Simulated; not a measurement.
# Simulated STM of Ga2S2, 2 layers, AA'

Aim: Tersoff-Hamann images and vacuum spectra of Ga2S2, 2 layers, AA'.

Method: plane-wave DFT, PBE-D4, built-in PAW, in the first sound run; inputs show where later runs differ.

Report form: the programs' logs are mostly left out.

### 1. The starting structure

The cell holds 8 atoms: 4 S and 4 Ga. Its edges and angles: a = 3.588 Å, b = 3.588 Å, c = 54.778 Å, α = 90.0°, β = 90.0°, γ = 120.0°. Vacuum lies along c.

### 2. Relaxation

The starting cell is a guess, so the in-plane lattice and the atoms are relaxed first, with the slab cut off from its images along the normal.

input.yaml

```yaml
crystal:
  lattice:
    - [3.588, 0.0, 0.0]
    - [-1.794, 3.1072991488, 0.0]
    - [0.0, 0.0, 54.777503222]
  atoms:
    - { symbol: S, position: [0.3333333333, 0.6666666667, 0.3915841128] }
    - { symbol: Ga, position: [0.0, 0.0, 0.4098283873] }
    - { symbol: Ga, position: [0.0, 0.0, 0.4543722211] }
    - { symbol: S, position: [0.3333333333, 0.6666666667, 0.4726164956] }
    - { symbol: S, position: [0.0, 0.0, 0.5273835044] }
    - { symbol: Ga, position: [0.3333333333, 0.6666666667, 0.5456277789] }
    - { symbol: Ga, position: [0.3333333333, 0.6666666667, 0.5901716127] }
    - { symbol: S, position: [0.0, 0.0, 0.6084158872] }
  periodic: [true, true, false]
kpoints:
  mp_grid: { grid: [9, 9, 1] }
hamiltonian:
  xc: pbe
  dispersion: d4
scf:
  occupations: { method: fermi_dirac, width: 0.05 }
  convergence: { dr2_threshold: 1.0e-09 }
relax:
  f_tol: 0.015
  max_steps: 90
  cell: {}
output:
  write_potential: true
  write_density: true
  volumetric_format: npy
```

On the command line:

```
dft run input.yaml --threads 4 --pin off --max-ram 6144MiB --backend cpu --events-out ev --progress --plain --runs-dir out
```

Wall time 36 s (4 threads of Arm Neoverse V2, shared host); peak memory 1.2 GiB.

Step by step:

```tsv
step	energy less that of the first step (eV)	largest force component (eV/Å)	volume (Å³)
1	0.0000	0.7984	610.71
2	-0.1296	0.1113	601.06
3	-0.1314	0.0699	606.85
4	-0.1371	0.0459	608.55
5	-0.1378	0.0209	608.31
6	-0.1379	0.0003	608.16
7*	-0.1377	0.0002	608.16
```

Relaxation steps marked * repeat the geometry before them on a plane-wave basis chosen anew for their cell, so energy and pressure can jump there.

The run keeps the 12 symmetry operations that it works with, so distortions that break them were not tested.

```tsv
cell as run	before	after	change
a (Å)	3.588	3.580	-0.2 %
b (Å)	3.588	3.580	-0.2 %
```

The atoms that moved most (Å, along periodic axes as changes of fractional coordinates times the final cell, across vacuum about the mean position):

```tsv
atom	dx	dy	dz	length
S1	0.000	0.000	-0.201	0.201
S8	0.000	0.000	0.201	0.201
Ga7	0.000	0.000	0.107	0.107
Ga2	0.000	0.000	-0.107	0.107
Ga6	0.000	0.000	0.105	0.105
Ga3	0.000	0.000	-0.105	0.105
S5	0.000	0.000	0.016	0.016
S4	0.000	0.000	-0.016	0.016
```

Numbers from this step:

- gap on the k-mesh: 2.074 eV

The lattice constant a goes from 3.588 to 3.580 Å.

### 3. Band densities for the images

This step: plane-wave DFT, PBE-D4, built-in PAW; Tersoff-Hamann images.

In the Tersoff-Hamann model the current follows the density of the states between the Fermi level and the bias, at the tip's place. That density is a faint tail, so the mesh is dense, empty bands are added and converged tightly, and narrow windows give the spectrum.

The cell differs from the one that the last finished run ended in (c 54.778 → 29.280 Å).

input.yaml

```yaml
crystal:
  lattice:
    - [3.5804776863, 0.0, 0.0]
    - [-1.7902388431, 3.100784634, 0.0]
    - [0.0, 0.0, 29.2802266515]
  atoms:
    - { symbol: S, position: [0.3333333333, 0.6666666667, 0.2902982993] }
    - { symbol: Ga, position: [0.0, 0.0, 0.327667363] }
    - { symbol: Ga, position: [0.0, 0.0, 0.41105609] }
    - { symbol: S, position: [0.3333333333, 0.6666666667, 0.4482286472] }
    - { symbol: S, position: [0.0, 0.0, 0.5517713528] }
    - { symbol: Ga, position: [0.3333333333, 0.6666666667, 0.58894391] }
    - { symbol: Ga, position: [0.3333333333, 0.6666666667, 0.672332637] }
    - { symbol: S, position: [0.0, 0.0, 0.7097017007] }
kpoints:
  mp_grid: { grid: [18, 18, 1] }
hamiltonian:
  xc: pbe
  dispersion: d4
scf:
  occupations: { method: fermi_dirac, width: 0.05 }
  convergence: { dr2_threshold: 1.0e-09 }
  n_extra_bands: 15
efield:
  axis: 3
  dipole_correction: true
  ramp_position: 0.97
  ramp_width: 0.06
output:
  band_densities:
    - { e_range: [-1.0, 0] }
    - { e_range: [-1.5, 0] }
    - { e_range: [-2.5, 0] }
    - { e_range: [0, 1.0] }
    - { e_range: [0, 1.5] }
    - { e_range: [0, 2.5] }
    - { e_range: [-3.0, -2.8] }
    - { e_range: [-2.8, -2.6] }
    - { e_range: [-2.6, -2.4] }
    - { e_range: [-2.4, -2.2] }
    - { e_range: [-2.2, -2.0] }
    - { e_range: [-2.0, -1.8] }
    - { e_range: [-1.8, -1.6] }
    - { e_range: [-1.6, -1.4] }
    - { e_range: [-1.4, -1.2] }
    - { e_range: [-1.2, -1.0] }
    - { e_range: [-1.0, -0.8] }
    - { e_range: [-0.8, -0.6] }
    - { e_range: [-0.6, -0.4] }
    - { e_range: [-0.4, -0.2] }
    - { e_range: [-0.2, 0.0] }
    - { e_range: [0.0, 0.2] }
    - { e_range: [0.2, 0.4] }
    - { e_range: [0.4, 0.6] }
    - { e_range: [0.6, 0.8] }
    - { e_range: [0.8, 1.0] }
    - { e_range: [1.0, 1.2] }
    - { e_range: [1.2, 1.4] }
    - { e_range: [1.4, 1.6] }
    - { e_range: [1.6, 1.8] }
    - { e_range: [1.8, 2.0] }
    - { e_range: [2.0, 2.2] }
    - { e_range: [2.2, 2.4] }
    - { e_range: [2.4, 2.6] }
    - { e_range: [2.6, 2.8] }
    - { e_range: [2.8, 3.0] }
  band_residual_tolerance: 0.0001
  dos: { projected: true, e_range: [-5, 4] }
  write_potential: true
  write_density: true
  volumetric_format: npy
```

It took 21 s on 4 threads; peak memory 1.1 GiB.

Numbers from this step:

* gap on the k-mesh: 2.056 eV
* dipole along the normal: 6.22e-6 e·Å
* decay constant at -1.5 V: 1.255 Å⁻¹
* decay constant at -2.5 V: 1.331 Å⁻¹
* decay constant at +1.5 V: 1.130 Å⁻¹
* decay constant at +2.5 V: 0.9624 Å⁻¹
* ionisation energy, upper face: 5.931 eV
* electron affinity, upper face: 3.875 eV

Tip height over the top atom over a1 and a2. Constant current at the density 3.637e-06 e/Å^3, sample bias +1.5 V.

Ten even steps from '_' (3.96 Å) to '@' (4.07 Å):
```
@@@@@@%%##**++==--::........::--==++**##%%@@@@@@
@@@@%%##**++==--::..........::--==++**##%%@@@@@@
%%%%####++==--::::........::::--==++####%%%%@@@@
%%##**++++==::::..______..::::==++++**##%%%%%%%%
##**++====--::..________..::--====++**##########
**++==--::::..__________..::::--==++************
====--::::..____________..::::--====++++++++++++
----::::..______________..::::----==============
::::....________________....::::----------------
::......______________......::::::::::::::::::::
........____________..............::::::::......
................................................
......::::::::::::............____________......
::::::::::--::::::::::......______________......
::------====------::::....________________....::
--======++======----::....______________....::--
==++++++++++++====--::::..____________..::::--==
******##******++==--::::..__________..::::--==++
############**++==--::::..________..::::--==++**
%%%%%%%%%%##**++==--::::..______..::::--==++**##
%%@@@@%%%%##**++==--::............::--==++**##%%
@@@@@@@@%%##**++==--::..........::--==++**##%%@@
@@@@@@@@%%##**++==--::........::--==++**##%%@@@@
@@@@@@%%%%##**==--::::......::::--==**##%%%%@@@@
```
Columns: a1 from 0 to 0.958; rows upwards: a2 from 0 to 0.958.

Tip height over the top atom over a1 and a2. Constant current at the density 2.438e-06 e/Å^3, sample bias -1.5 V.

Ten even steps from '_' (3.95 Å) to '@' (4.07 Å):
```
@@@@@@%%##**++==--::........::--==++**##%%@@@@@@
@@@@%%##**++==--::..........::--==++**##%%@@@@@@
%%%%####**==--::::........::::--==**####%%%%@@@@
%%##****++==--::..______..::--==++****##%%%%%%%%
##**++====--::..________..::--====++**##########
**++==----::..__________..::----==++******##****
++==--::::..____________..::::--==++++++****++++
----::::..______________..::::----====++++++====
::::....________________....::::----========----
::......______________......::::::----------::::
........____________..........::::::::::::::::..
................................................
......::::::::::::..............................
::::::::------::::::::........__________........
::------====------::::::....____________....::::
--======++======----::::....__________....::::--
++++++****++++++==----::....________....::----==
******##******++====--::....______....::--====++
############**++++==--::....____....::--==++++**
%%%%%%%%%%##****++==--::..........::--==++****##
%%@@@@%%%%####**++==--::........::--==++**####%%
@@@@@@@@%%##**++==--::::......::::--==++**##%%@@
@@@@@@@@%%##**++==--::........::--==++**##%%@@@@
@@@@@@%%%%##**++--::::......::::--++**##%%%%@@@@
```
Columns: a1 from 0 to 0.958; rows upwards: a2 from 0 to 0.958.

Tip height over the top atom over a1 and a2. Constant current at the density 3.251e-04 e/Å^3, sample bias -2.5 V.

Ten even steps from '0' (2.01 Å) to '9' (2.77 Å):
```
999988765433334567889999
999887654332334567889999
998876654322345667889999
988776543212345677889999
887665432112345667888888
776654321012345667788888
765543200002345567777777
654432100012344566677766
543321000012334556666665
433211101112334455555554
332222222222333444444443
333333333333333333333333
333444444333333333333333
444555554443332222222333
555666655544332222223344
666676666554332212233455
777777776654332222334566
788888776654332223345667
888888877654332233456778
999998877654332334567788
999998877654333345677889
999998876654333456678899
999998876543333456788999
999998776543334567789999
```
Columns: a1 from 0 to 0.958; rows upwards: a2 from 0 to 0.958.

Tip height over the top atom over a1 and a2. Constant current at the density 6.044e-06 e/Å^3, sample bias -2.5 V.

Values in Å, 12 rows by 16 columns, each cell a mean:
```
4.10 4.09 4.07 4.05 4.01 3.99 3.96 3.95 3.95 3.96 4.00 4.02 4.06 4.08 4.10 4.10
4.08 4.06 4.04 4.01 3.98 3.95 3.93 3.93 3.95 3.97 4.00 4.03 4.06 4.07 4.09 4.09
4.05 4.03 4.00 3.97 3.94 3.93 3.92 3.92 3.94 3.97 4.00 4.02 4.05 4.06 4.06 4.06
4.00 3.99 3.96 3.94 3.92 3.91 3.91 3.92 3.94 3.97 3.99 4.01 4.03 4.03 4.03 4.02
3.97 3.95 3.94 3.92 3.91 3.91 3.92 3.93 3.95 3.96 3.98 3.99 4.00 4.00 3.99 3.98
3.95 3.94 3.94 3.93 3.93 3.93 3.94 3.94 3.95 3.96 3.96 3.97 3.97 3.97 3.96 3.96
3.96 3.96 3.97 3.97 3.97 3.96 3.96 3.96 3.95 3.95 3.95 3.95 3.95 3.95 3.95 3.96
3.99 4.00 4.01 4.01 4.00 3.99 3.98 3.97 3.96 3.95 3.94 3.94 3.95 3.95 3.97 3.98
4.03 4.04 4.04 4.04 4.03 4.02 4.00 3.98 3.96 3.95 3.94 3.95 3.96 3.98 4.00 4.02
4.07 4.08 4.07 4.07 4.05 4.03 4.00 3.98 3.96 3.95 3.95 3.96 3.99 4.01 4.04 4.05
4.09 4.10 4.09 4.07 4.05 4.03 3.99 3.97 3.96 3.95 3.97 3.99 4.02 4.04 4.07 4.08
4.11 4.10 4.09 4.07 4.04 4.01 3.98 3.96 3.95 3.96 3.98 4.01 4.04 4.07 4.09 4.10
```
Columns: a1 from 0 to 0.958; rows upwards: a2 from 0 to 0.958.

Density over a1 and a2. Constant height 4 Å over the top atom, sample bias +1.5 V.

Ten even steps from '0' (3.29 × 1e-6 e/Å³) to '9' (4.32 × 1e-6 e/Å³):
```
998876432211112234678899
988765432111112345678899
887654321100112345678888
776543211000112345677888
665432110000112345667777
544321100000112344566666
433211000000112334455554
322110000000112233444443
221100000000112223333332
111000000000111222222222
111000000001111111111111
111111111111111111111111
111111111111110000000011
122222222211100000000011
223333332221100000000112
334444433221100000001122
445555443321100000011233
566666544321100000112344
677776654321100001123456
788877654321100011234567
888887654321100112345678
999887654321111123456788
999887643221111223467889
999876543211111234567899
```
Columns: a1 from 0 to 0.958; rows upwards: a2 from 0 to 0.958.

Table of local density of states 4 A over the top atom by energy, zero at the Fermi level of the run, which the smearing sets inside the gap; values in e/(Å³ eV):

```tsv
energy (eV)	mean over the cell	over S (atom 8)	over Ga (atom 7)
-2.90	8.7e-7	1.4e-6	6.5e-7
-2.70	9.3e-7	1.8e-6	3.5e-7
-2.50	7.0e-7	1.3e-6	2.3e-7
-2.30	7.6e-7	1.5e-6	2.1e-7
-2.10	5.9e-7	1.4e-6	8.7e-8
-1.90	1.1e-6	2.1e-6	5.0e-7
-1.70	6.0e-6	8.5e-6	4.7e-6
-1.50	9.0e-6	1.2e-5	7.5e-6
-1.30	2.0e-6	2.9e-6	1.6e-6
-1.10	1.0e-5	1.2e-5	9.2e-6
-0.90	0	0	0
-0.70	0	0	0
-0.50	0	0	0
-0.30	0	0	0
-0.10	0	0	0
0.10	0	0	0
0.30	0	0	0
0.50	0	0	0
0.70	0	0	0
0.90	0	0	0
1.10	3.5e-6	5.1e-6	3.3e-6
1.30	1.1e-5	1.2e-5	1.1e-5
1.50	1.5e-5	1.8e-5	1.3e-5
1.70	2.8e-5	3.0e-5	2.5e-5
1.90	2.8e-5	2.9e-5	2.7e-5
2.10	5.0e-5	5.0e-5	4.7e-5
2.30	5.4e-5	5.4e-5	5.3e-5
2.50	5.4e-5	5.3e-5	5.6e-5
2.70	9.8e-6	9.7e-6	9.6e-6
2.90	1.3e-5	1.3e-5	1.2e-5
```

States from -2.5 to 0 eV. Planar mean of the window's density against height over the top atom:

```tsv
height over the top atom (Å)	planar mean of the window's density (e/Å³)
1.50	0.00471
1.75	0.00241
2.00	0.00123
2.25	6.3e-4
2.50	3.3e-4
2.75	1.7e-4
3.00	8.6e-5
3.25	4.4e-5
3.50	2.3e-5
3.75	1.2e-5
4.00	6.0e-6
4.25	3.1e-6
4.50	1.6e-6
4.75	8.2e-7
5.00	4.2e-7
5.25	2.2e-7
5.50	1.1e-7
5.75	5.7e-8
6.00	3.0e-8
6.25	1.5e-8
6.50	7.9e-9
6.75	4.1e-9
7.00	2.1e-9
```

Projected DOS per atom over height of the atomic layer and energy from the Fermi level. Layers: S Ga Ga S S Ga Ga S from below.

Ten even steps from '_' (0.00 states/eV) to '@' (2.04 states/eV), each cell a mean:
```
::++++....++++::
__..::____::..__
________________
::----::::----::
::----::::----::
::----::::----::
....::....::....
________________
________________
________________
________________
________________
______....______
::__..::::..__::
................
==::..----..::==
==....----....==
@@..::@@@@::..@@
##....****....##
++::..++++..::++
--....----....--
==::::++++::::==
```
Columns: height of the atomic layer (Å) from 8.5 to 20.8 (not evenly spaced); rows upwards: energy from the Fermi level (eV) from -4.97 to 3.92.

Band density in the ca plane at fractional y = 0.667, with atoms of S and Ga within 0.2 Å of it.

Ten even steps from '0' (0.000 Å⁻³) to '9' (0.055 Å⁻³), each cell a mean:
```
00000000000000000000000000000000000000000000
00000000000000000000000000000000000000000000
00000000000000000000000000000000000000000000
00000000000000000000000000000000000100000000
00000000000000000122113100000013303530000000
00000000000000000135115300000025705951000000
00000000000000000134114200000014504841000000
00000000000000000011011000000001101210000000
00000000000000000000000000000000000000000000
```
Columns run along c (16.0 Å, from fractional 0.04 to 0.58 of the cell), rows up along a (3.6 Å). Atoms in or near the plane, at fractional coordinates: S at (0.29, 0.33), S at (0.45, 0.33).

Band density in the ca plane at fractional y = 0.667, with atoms of S and Ga within 0.2 Å of it.

Ten even steps from '0' (0.00 Å⁻³) to '9' (0.20 Å⁻³), each cell a mean:
```
00000000000000000000000001111100000000001111
00000000000000000000000001121100000000001111
00000000000000000000000000111000000000000111
00000000000000000012222100000001222210000000
00000000000000000146545310000013545631000000
00000000000000000269217410000025705951000000
00000000000000000258436410000015625841000000
00000000000000000124443200000012334420000000
00000000000000000001111000010000111100000010
```
Columns run along c (16.0 Å, from fractional 0.04 to 0.58 of the cell), rows up along a (3.6 Å). Atoms in or near the plane, at fractional coordinates: S at (0.29, 0.33), S at (0.45, 0.33).

Band density in the ca plane at fractional y = 0.667, with atoms of S and Ga within 0.2 Å of it.

Ten even steps from '0' (0.00 × 1e-2 Å⁻³) to '9' (4.24 × 1e-2 Å⁻³), each cell a mean:
```
00000000000000000000001123333322100000011111
00000000000000000000001233333332110000011111
00000000000000000000000122222221101000001110
00000000000000000001111001111101122110000011
00000000000000000012245200000003533210000112
00000000000000000012039400000016921210000122
00000000000000000012148300000015832210000122
00000000000000000012232100111001332210000112
00000000000000000001110011222211111100000101
```
Columns run along c (16.0 Å, from fractional 0.04 to 0.58 of the cell), rows up along a (3.6 Å). Atoms in or near the plane, at fractional coordinates: S at (0.29, 0.33), S at (0.45, 0.33).

Over the biases and setpoints the corrugation runs from 0.040 to 0.76 Å.

(Part 1 of 2 ends here.)

[Logs are printed without paths, hosts, clocks, repeated set-up lines and the standing remarks that a program may print on its own settings, such as how far it seeks lower states.]

[Hosts, paths, dates, database ids (printed as entryN), source tags and the programs' standing remarks are cut or masked in the printed files.]
